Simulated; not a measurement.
# Gate voltage at the highest density: 1T-SbSI bilayer, AA

A layer charged from two gates alike needs a voltage that grows with the carrier density; the slope is e over the total capacitance.

Set-up. Plane waves with PAW datasets (the program's set soft_2), PBE-D3(BJ); isolated slab, charged sheets 4 Å from the outer atoms behind model barriers, atoms held, Fermi-Dirac smearing of 0.02585 eV. The voltage is that of the gates (their mean) against the layer's Fermi level, from the uncharged case, which has a gap of 1.32 eV.

| run | added electrons (10¹³ per cm²) | gate voltage (V) |
| --- | --- | --- |
| run 1 | 0.50 | 0.80 |
| run 2 | 2.00 | 1.33 |
| run 3 | 6.00 | ? |

Q: Estimate the withheld value from the rows shown.

Two rows fix a line: slope = (1.33 − 0.80) / (2.00 − 0.50) = 0.3533, intercept 0.6234. The capacitance is 1.602/0.3533 = 4.53 µF/cm², against 4.43 µF/cm² for plates 4 Å apart in vacuum on both sides; it is the larger, as where the added charge has its centre outside the outer atoms (not examined here). The intercept is mostly the shift of the Fermi level from inside the gap to the band edge. At 6.00 it gives 0.3533 × 6.00 + 0.6234 = 2.74 V, beyond the rows fitted. Rounding of the rows alone allows about ±0.032 V there; two rows can't show whether the line holds.

The run itself gives 2.51 V: a miss of −0.23 V, or 9.2 % of the value. The capacitance rises towards the highest density.

**Limits.** The gates are model sheets, not atoms, and low densities sample few k-points. Spin-orbit coupling is left out, which changes the bands of elements this heavy.

Measured cost of this study's runs, whether or not they are used above (PBE-D3(BJ), SbSI, 6 atoms, cutoff 420 eV), all on 4 threads of Arm Neoverse V2, shared host:

| run | charge | k-mesh | wall time |
| --- | --- | --- | --- |
| cell relaxation | 0 | 12×12×1 | 2 min |
| SCF, bands and DOS | 0 | 42×42×1 | 3.9 min |
| SCF and bands | -0.00701 | 42×42×1 | 4.2 min |
| SCF and bands | +0.00701 | 42×42×1 | 4.5 min |
| SCF and bands | -0.028042 | 42×42×1 | 4.3 min |
| SCF and bands | +0.028042 | 42×42×1 | 4 min |
| SCF, bands and DOS | -0.084126 | 42×42×1 | 4 min |
| SCF, bands and DOS | +0.084126 | 42×42×1 | 4 min |
| relaxation of atoms | +0.084126 | 18×18×1 | 2.4 min |
| relaxation of atoms | -0.084126 | 18×18×1 | 2.7 min |
